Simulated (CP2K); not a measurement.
## NEXAFS of chloromethane from linear-response TDDFT

Aim: the absorption lines of gas-phase chloromethane (C K and Cl L₂,₃ edges), atom by atom, and how they depend on functional, basis and the core-level correction.

Method: linear-response TDDFT with core-valence separation, all-electron GAPW, in CP2K 2026.2.

**1. The structure**

Bond lengths: C1–Cl2 1.767 Å, C1–H3 1.092 Å, C1–H4 1.092 Å, C1–H5 1.092 Å. Angles: Cl2–C1–H3 109.1°, Cl2–C1–H4 109.1°, Cl2–C1–H5 109.1°, H3–C1–H4 109.9°, H3–C1–H5 109.9°, H4–C1–H5 109.9°.

**2. Relaxing the start structure**

The start structure is a rough guess, built from the bonding pattern.

The input, run.inp:

```
&GLOBAL
  PROJECT mol
  RUN_TYPE GEO_OPT
  PRINT_LEVEL LOW
  PREFERRED_DIAG_LIBRARY SCALAPACK
&END GLOBAL
&MOTION
  &GEO_OPT
    OPTIMIZER BFGS
    MAX_ITER 60
    MAX_FORCE 6.0E-4
    MAX_DR 6.0E-3
    RMS_DR 3.0E-3
  &END GEO_OPT
&END MOTION
&FORCE_EVAL
  &DFT
    BASIS_SET_FILE_NAME BASIS_MOLOPT_UZH
    POTENTIAL_FILE_NAME POTENTIAL_UZH
    CHARGE 0
    &MGRID
      CUTOFF 320
      REL_CUTOFF 40
    &END MGRID
    &SCF
      EPS_SCF 1.0E-6
      MAX_SCF 60
    &END SCF
    &XC
      &XC_FUNCTIONAL PBE
      &END XC_FUNCTIONAL
    &END XC
  &END DFT
  &SUBSYS
    &CELL
      ABC 10 10 10
      PERIODIC XYZ
    &END CELL
    &TOPOLOGY
      &CENTER_COORDINATES
      &END CENTER_COORDINATES
    &END TOPOLOGY
    &COORD
      C    -0.138900   -0.007400   -0.003600
      Cl    1.624900    0.086800    0.042200
      H    -0.440700   -0.649300   -0.834200
      H    -0.498700   -0.426300    0.938700
      H    -0.546600    0.996200   -0.143100
    &END COORD
    &KIND C
      BASIS_SET TZV2P-MOLOPT-PBE-GTH-q4
      POTENTIAL GTH-PBE-q4
    &END KIND
    &KIND Cl
      BASIS_SET TZV2P-MOLOPT-PBE-GTH-q7
      POTENTIAL GTH-PBE-q7
    &END KIND
    &KIND H
      BASIS_SET TZV2P-MOLOPT-PBE-GTH-q1
      POTENTIAL GTH-PBE-q1
    &END KIND
  &END SUBSYS
&END FORCE_EVAL
```

Started as:

```bash
> OMP_NUM_THREADS=2 cp2k.psmp -i run.inp -o run.out
```

Numbers of over 12 decimals in the logs are rounded to 6 here.

The log of the run:

```text
 [... set-up and first SCF ...]
    13 DIIS/Diag.  0.88E-06    0.5     0.00000099       -22.4561592685 -2.24E-13
  *** SCF run converged in    13 steps ***
  Electronic density on regular grids:        -13.9999999999        0.0000000001
  Core density on regular grids:               13.9999999989       -0.0000000011
  Total charge density on r-space grids:       -0.0000000011
  Total charge density g-space grids:          -0.0000000011
  Overlap energy of the core charge distribution:               9.11839e-07
[...]
Total charge density on r-space grids:       -0.0000000011
  Total charge density g-space grids:          -0.0000000011
  Overlap energy of the core charge distribution:               8.57875e-07
  Self energy of the core charge distribution:                -51.252302
  Core Hamiltonian energy:                                     13.355758
  Hartree energy:                                              21.148179
  Exchange-correlation energy:                                 -5.708048
  Total energy:                                               -22.456413
 ENERGY| Total FORCE_EVAL ( QS ) energy [hartree]            -22.456413
```

Wall time 29 s (2 threads of Arm Neoverse N1, shared host); peak memory 0.59 GiB.

The optimisation converged. Bond lengths (Å): C1–Cl2 1.793, C–H 1.094.

**3. C K edge, PBEh(45%), aug-pc-2**

One atom of each bonding pattern is excited: C1 (bonded to Cl and 3 H).

The input, run.inp:

```
&GLOBAL
  PROJECT mol
  RUN_TYPE ENERGY
  PRINT_LEVEL LOW
  PREFERRED_DIAG_LIBRARY SCALAPACK
&END GLOBAL
&FORCE_EVAL
  &DFT
    BASIS_SET_FILE_NAME EMSL_BASIS_SETS
    POTENTIAL_FILE_NAME POTENTIAL
    AUTO_BASIS RI_XAS MEDIUM
    CHARGE 0
    &MGRID
      CUTOFF 300
      REL_CUTOFF 50
      NGRIDS 5
    &END MGRID
    &QS
      METHOD GAPW
    &END QS
    &POISSON
      PERIODIC NONE
      PSOLVER WAVELET
    &END POISSON
    &SCF
      SCF_GUESS ATOMIC
      EPS_SCF 1.0E-07
      MAX_SCF 60
    &END SCF
    &XC
      &XC_FUNCTIONAL
        &HYB_GGA_XC_PBEH
          _BETA 0.45
        &END HYB_GGA_XC_PBEH
      &END XC_FUNCTIONAL
      &HF
        FRACTION 0.45
        &MEMORY
          MAX_MEMORY 3000
        &END MEMORY
      &END HF
    &END XC
    &XAS_TDP
      &DONOR_STATES
        DEFINE_EXCITED BY_INDEX
        ATOM_LIST 1
        STATE_TYPES 1s
        N_SEARCH 6
        LOCALIZE
      &END DONOR_STATES
      TAMM_DANCOFF T
      N_EXCITED 30
      GRID C 150 200
      &KERNEL
        RI_REGION 3
        &XC_FUNCTIONAL
          &HYB_GGA_XC_PBEH
            _BETA 0.45
          &END HYB_GGA_XC_PBEH
        &END XC_FUNCTIONAL
        &EXACT_EXCHANGE
          FRACTION 0.45
        &END EXACT_EXCHANGE
      &END KERNEL
    &END XAS_TDP
    &LOCALIZE
    &END LOCALIZE
  &END DFT
  &SUBSYS
    &CELL
      ABC 11 11 11
      PERIODIC NONE
    &END CELL
    &TOPOLOGY
      &CENTER_COORDINATES
      &END CENTER_COORDINATES
    &END TOPOLOGY
    &COORD
      C    -0.149933   -0.008104   -0.004320
      Cl    1.640097    0.087655    0.043333
      H    -0.441799   -0.652959   -0.838864
      H    -0.500245   -0.428312    0.943691
      H    -0.548121    1.001721   -0.143840
    &END COORD
    &KIND C
      BASIS_SET aug-pc-2
      POTENTIAL ALL
    &END KIND
    &KIND Cl
      BASIS_SET aug-pc-2
      POTENTIAL ALL
    &END KIND
    &KIND H
      BASIS_SET aug-pc-2
      POTENTIAL ALL
    &END KIND
  &END SUBSYS
&END FORCE_EVAL
```

The log of the run:

```text
[banner, memory and clock lines left out]
 [... set-up lines ...]
 [... banner ...]
 TOTAL NUMBERS AND MAXIMUM NUMBERS
  Total number of            - Atomic kinds:                                   3
                             - Atoms:                                          5
                             - Shell sets:                                    53
                             - Shells:                                        57
                             - Primitive Cartesian functions:                 89
                             - Cartesian basis functions:                    189
                             - Spherical basis functions:                    165
  Maximum angular momentum of the orbital basis functions:                     3
 SCF PARAMETERS         Density guess:                                    ATOMIC
                        max_scf:                                              60
                        max_scf_history:                                       0
                        max_diis:                                              4
                        eps_scf:                                        1.00E-07
                        eps_scf_history:                                0.00E+00
                        eps_diis:                                       1.00E-01
                        eps_eigval:                                     1.00E-05
                        level_shift [a.u.]:                             0.000000
                        Mixing method:                           DIRECT_P_MIXING
                        No outer SCF
 Extrapolation method: initial_guess
 Number of electrons:                                                         26
 Number of occupied orbitals:                                                 13
 Number of molecular orbitals:                                                13
 Number of orbital functions:                                                165
 Number of independent orbital functions:                                    165
 SCF WAVEFUNCTION OPTIMIZATION
  Step     Update method      Time    Convergence         Total energy    Change
     1 P_Mix/Diag. 0.40E+00   17.6     0.33078048      -500.1507195547 -5.00E+02
     2 P_Mix/Diag. 0.40E+00    2.5     0.25955217      -500.0302067857  1.21E-01
     3 P_Mix/Diag. 0.40E+00    2.5     0.17283692      -499.9911404864  3.91E-02
     4 P_Mix/Diag. 0.40E+00    2.5     0.11109080      -499.9803010203  1.08E-02
     5 P_Mix/Diag. 0.40E+00    2.5     0.07052984      -499.9784824565  1.82E-03
     6 DIIS/Diag.  0.35E-02    2.5     0.04821861      -499.9791297710 -6.47E-04
     7 DIIS/Diag.  0.53E-03    2.5     0.00062818      -499.9826848864 -3.56E-03
     8 DIIS/Diag.  0.17E-03    2.5     0.00021516      -499.9826851804 -2.94E-07
     9 DIIS/Diag.  0.14E-03    2.6     0.00011486      -499.9826851886 -8.15E-09
    10 DIIS/Diag.  0.10E-04    2.5     0.00000724      -499.9826852074 -1.89E-08
    11 DIIS/Diag.  0.26E-05    2.5     0.00000260      -499.9826852075 -1.22E-10
    12 DIIS/Diag.  0.14E-05    2.5     0.00000088      -499.9826852075 -6.08E-12
    13 DIIS/Diag.  0.26E-06    2.6     0.00000015      -499.9826852075 -9.09E-13
    14 DIIS/Diag.  0.11E-06    2.6     0.00000005      -499.9826852075 -1.08E-12
  *** SCF run converged in    14 steps ***
  Electronic density on regular grids:        -15.1977272023       10.8022727977
  Core density on regular grids:               26.0000000000       -0.0000000000
  Hard and soft densities (Lebedev):         -164.7366661297     -153.9343935276
  Total Rho_soft + Rho1_hard - Rho1_soft      -25.9999998043
  Total charge density (r-space):               0.0000001957
  Total Rho_soft + Rho0_soft (g-space):         0.0000001571
  Overlap energy of the core charge distribution:               2.35735e-06
  Self energy of the core charge distribution:               -232.186595
  Core Hamiltonian energy:                                   -271.608298
  Hartree energy:                                              60.339147
  Exchange-correlation energy:                                 -3.871988
  Hartree-Fock Exchange energy:                               -15.199482
  GAPW| Exc from hard and soft atomic rho1:                   -15.549710
  GAPW| local Eh = 1 center integrals:                        -21.905763
  Total energy:                                              -499.982685
  !===========================================================================!
  !                              XAS TDP                                      !
  !    Starting TDDFPT driven X-rays absorption spectroscopy calculations     !
  !===========================================================================!
  # Create and initialize the XAS_TDP environment
 LOCALIZE| The spread relative to a set of orbitals is computed
 LOCALIZE| Orbitals to be localized: Those with index between          1 and        6
 LOCALIZE| Spread defined by the Berry phase operator
 LOCALIZE| Optimal unitary transformation generated by Jacobi algorithm
  XAS_TDP| Reference calculation: Restricted Closed-Shell Kohn-Sham
  XAS_TDP| Tamm-Dancoff Approximation (TDA): On
  XAS_TDP| Transition Dipole Representation: VELOCITY
  XAS_TDP| EPS_PGF_XAS: 1.0E-05 (= EPS_PGF_ORB)
  XAS_TDP| EPS_FILTER: 1.0E-10
  XAS_TDP| Radial Grid(s) Info: Kind,  na,  nr
                                   C, 150, 200
  XAS_TDP| RI Region's Radius:  3.00 Ang
  XAS_TDP| XC Kernel Functional(s) used for the kernel:
 [... set-up lines ...]
  XAS_TDP| Exact Exchange Kernel: Yes
  EXACT_EXCHANGE| Scale: 0.450
  EXACT_EXCHANGE| Potential : Coulomb
  EXACT_EXCHANGE| EPS_SCREENING: 1.0E-08
  XAS_TDP| Overlap matrix occupation:  1.00
  # Localizing core orbitals for better identification
    Spread Functional     sum_in -w_i ln(|z_in|^2)    sum_in w_i(1-|z_in|^2)
                          sum_in w_i(1-|z_in|^2)/n
    Initial Spread (Berry) :                 0.9608398511        0.9576223284
                                             0.1596037214
    Localization by iterative Jacobi rotation
    Localization  for spin   1 converged in   6428 iterations
    Spread Functional     sum_in -w_i ln(|z_in|^2)    sum_in w_i(1-|z_in|^2)
                          sum_in w_i(1-|z_in|^2)/n
    Total Spread (Berry) :                   0.7829086210        0.7810264256
                                             0.1301710709
  # Diagonalize localized MOs wrt the KS matrix in the subspace of each excited
    atom for better donor state identification.
  # Assign the relevant subset of the    6  lowest energy MOs to excited atoms
                    Associated    Associated        Distance to   MO spread (Ang^2)
  Spin  MO index    atom index     atom kind    MO center (Ang)   -w_i ln(|z_ij|^2)
     1         2             1             C          1.025E-04           2.766E-02
  # Integrating the xc kernel on the atomic grids ...
      Excited atom, natoms in RI_REGION:
                 1                    5
  # Computing the RI 3-center Coulomb integrals ...
  # Computing the RI 3-center Exchange integrals for batch    1(/   1) of 1 atoms of kind: C
  # Start of calculations for donor state of type 1s for atom   1 of kind C
    The following localized MO(s) have been associated with the donor state(s)
    based on the overlap with the components of a minimal STO basis:
                                             Spin   MO index     overlap(sum)
                                                1          2          0.99699
    The next best overlap for spin 1 is 0.00000 for MO with index    1
    Mulliken population analysis retricted to the associated MO(s) yields:
                                                  Spin  MO index     charge
                                                     1         2      0.997
    Calculations done:
    First singlet XAS excitation energy (eV):                283.049685
  !===========================================================================!
  !     End of TDDFPT driven X-rays absorption spectroscopy calculations      !
  !===========================================================================!
 ENERGY| Total FORCE_EVAL ( QS ) energy [hartree]           -499.982685
```

Run time: 65 s. Hardware: 2 threads; peak memory 1.8 GiB.

165 basis functions. The leading line of an atom is its first one with 35 % of the strongest within 2.5 eV of its lowest line over the strength cut. The first lines with a strength over 0.0015, states within 0.01 eV together:

```tsv
atom	energy (eV)	states	strength, one atom
C1 (bonded to Cl and 3 H)	283.05	1	0.0567
	284.92	1	0.0058
	285.74	2	0.0531
	286.53	1	0.0049
	286.97	2	0.0058
	287.33	1	0.0021
	287.64	2	0.0189
```

On this uncorrected scale the thresholds (GW2X ionisation energy less its shift, from the run below) lie at C1 287.3 eV; lines above them are discretised continuum.

Broadened with Gaussians of full width 0.5 eV, alike atoms added (oscillator strength per eV; rows of zeros left out):

```tsv
E (eV)	sum
282.50	0.004
282.75	0.039
283.00	0.104
283.25	0.068
283.50	0.011
284.50	0.002
284.75	0.008
285.00	0.010
285.25	0.010
285.50	0.053
285.75	0.100
286.00	0.047
286.25	0.010
286.50	0.010
286.75	0.012
287.00	0.013
287.25	0.015
287.50	0.032
287.75	0.034
288.00	0.010
288.25	0.001
289.00	0.004
289.25	0.010
289.50	0.007
289.75	0.003
290.00	0.001
290.50	0.002
290.75	0.017
291.00	0.047
291.25	0.043
291.50	0.018
291.75	0.005
292.00	0.003
292.25	0.014
292.50	0.019
292.75	0.007
293.00	0.002
```

**4. GW2X correction, C K edge**

Changed: GW2X switched on. The orbitals of the earlier run with this functional and basis are copied in, so most of the SCF is skipped.

Edit run.inp of step 3 so:

```diff
@@ -25,3 +25,3 @@
     &SCF
-      SCF_GUESS ATOMIC
+      SCF_GUESS RESTART
       EPS_SCF 1.0E-07
@@ -64,2 +64,4 @@
       &END KERNEL
+      &GW2X
+      &END GW2X
     &END XAS_TDP
```

The log of the run:

```text
 [... SCF ...]
 Total energy:                                              -499.982685
 [...]
  # Start of calculations for donor state of type 1s for atom   1 of kind C
    The following localized MO(s) have been associated with the donor state(s)
    based on the overlap with the components of a minimal STO basis:
                                             Spin   MO index     overlap(sum)
                                                1          2          0.99699
    The next best overlap for spin 1 is 0.00000 for MO with index    1
    Mulliken population analysis retricted to the associated MO(s) yields:
                                                  Spin  MO index     charge
                                                     1         2      0.997
    - GW2X correction for donor MO with spin  1 and MO index    2:
                             iteration                convergence (eV)
                                     1                       11.873633
                                     2                        1.602835
                                     3                        0.013466
                                     4                        0.000001
      Final GW2X shift for this donor MO (eV):   5.554311
    Calculations done:
    First singlet XAS excitation energy (eV):                288.603993
    Ionization potentials for XPS (GW2X):                    292.827000
  !===========================================================================!
  !     End of TDDFPT driven X-rays absorption spectroscopy calculations      !
  !===========================================================================!
 ENERGY| Total FORCE_EVAL ( QS ) energy [hartree]           -499.138132
```

Run time: 35 s. Hardware: 2 threads; peak memory 1.8 GiB; 59 s of CPU time.

The closing ENERGY line (-499.138 Ha) differs from the SCF total energy (-499.983 Ha); it is printed after the GW2X step and isn't used here.

Against PBEh(45%) in aug-pc-2, the leading line moves by +5.55 eV, to 288.60 eV.

```tsv
atom	GW2X shift (eV)	core ionisation energy (eV)	leading line (eV)	term value (eV)
C1	5.55	292.83	288.60	4.23
```

**5. Cl L₂,₃ edge, PBEh(45%), aug-pc-2**

One atom of each bonding pattern is excited: Cl2 (bonded to C).

Edit run.inp of step 4 so:

```diff
@@ -25,3 +25,3 @@
     &SCF
-      SCF_GUESS RESTART
+      SCF_GUESS ATOMIC
       EPS_SCF 1.0E-07
@@ -29,2 +29,7 @@
     &END SCF
+    &RELATIVISTIC
+      METHOD ZORA
+      ZORA_TYPE MP
+      TRANSFORMATION ATOM
+    &END RELATIVISTIC
     &XC
@@ -45,4 +50,4 @@
         DEFINE_EXCITED BY_INDEX
-        ATOM_LIST 1
-        STATE_TYPES 1s
+        ATOM_LIST 2
+        STATE_TYPES 2p
         N_SEARCH 6
@@ -51,4 +56,7 @@
       TAMM_DANCOFF T
-      N_EXCITED 30
-      GRID C 150 200
+      N_EXCITED 16
+      EXCITATIONS RCS_SINGLET
+      EXCITATIONS RCS_TRIPLET
+      SOC
+      GRID Cl 150 200
       &KERNEL
@@ -64,4 +72,2 @@
       &END KERNEL
-      &GW2X
-      &END GW2X
     &END XAS_TDP
```

The log of the run:

```text
 [... SCF ...]
 Total energy:                                              -501.979014
 [...]
  # Start of calculations for donor state of type 2p for atom   2 of kind Cl
    The following localized MO(s) have been associated with the donor state(s)
    based on the overlap with the components of a minimal STO basis:
                                             Spin   MO index     overlap(sum)
                                                1          4          1.46068
[...]
1         6      1.000
    Calculations done:
    First singlet XAS excitation energy (eV):                199.519055
    First triplet XAS excitation energy (eV):                199.236684
    First SOC XAS excitation energy (eV):                    198.719668
  !===========================================================================!
  !     End of TDDFPT driven X-rays absorption spectroscopy calculations      !
  !===========================================================================!
 ENERGY| Total FORCE_EVAL ( QS ) energy [hartree]           -501.979014
```

Elapsed: 72 s, on 2 threads; peak memory 1.7 GiB; 2.1 min of CPU time.

165 basis functions. The leading line of an atom is its first one with 35 % of the strongest within 2.5 eV of its lowest line over the strength cut. The first lines with a strength over 0.0003, states within 0.01 eV together:

```tsv
atom	energy (eV)	states	strength, one atom
Cl2 (bonded to C)	198.89	2	0.0104
	200.41	2	0.0072
	200.80	1	0.0004
	201.19	2	0.0011
	201.29	2	0.0007
	201.32	1	0.0021
	202.37	7	0.0003
```

Broadened with Gaussians of full width 0.5 eV, alike atoms added (oscillator strength per eV; rows of zeros left out):

```tsv
E (eV)	sum
198.50	0.004
198.75	0.016
199.00	0.017
199.25	0.005
199.50	0.001
200.00	0.002
200.25	0.010
200.50	0.013
200.75	0.005
201.00	0.004
201.25	0.007
201.50	0.004
201.75	0.001
202.00	0.001
202.25	0.002
202.50	0.004
202.75	0.007
203.00	0.010
203.25	0.008
203.50	0.005
203.75	0.005
204.00	0.008
204.25	0.009
204.50	0.008
204.75	0.018
205.00	0.032
205.25	0.024
205.50	0.008
205.75	0.005
206.00	0.004
206.25	0.005
206.50	0.016
```

(Part 1 of 2 ends here.)

[Banner, clock and machine lines of the logs are left out without a mark of their own.]

[Logs are printed without paths, hosts, clocks, repeated set-up lines and the standing remarks that a program may print on its own settings, such as how far it seeks lower states.]

[Hosts, paths, dates, database ids (printed as entryN), source tags and the programs' standing remarks are cut or masked in the printed files.]
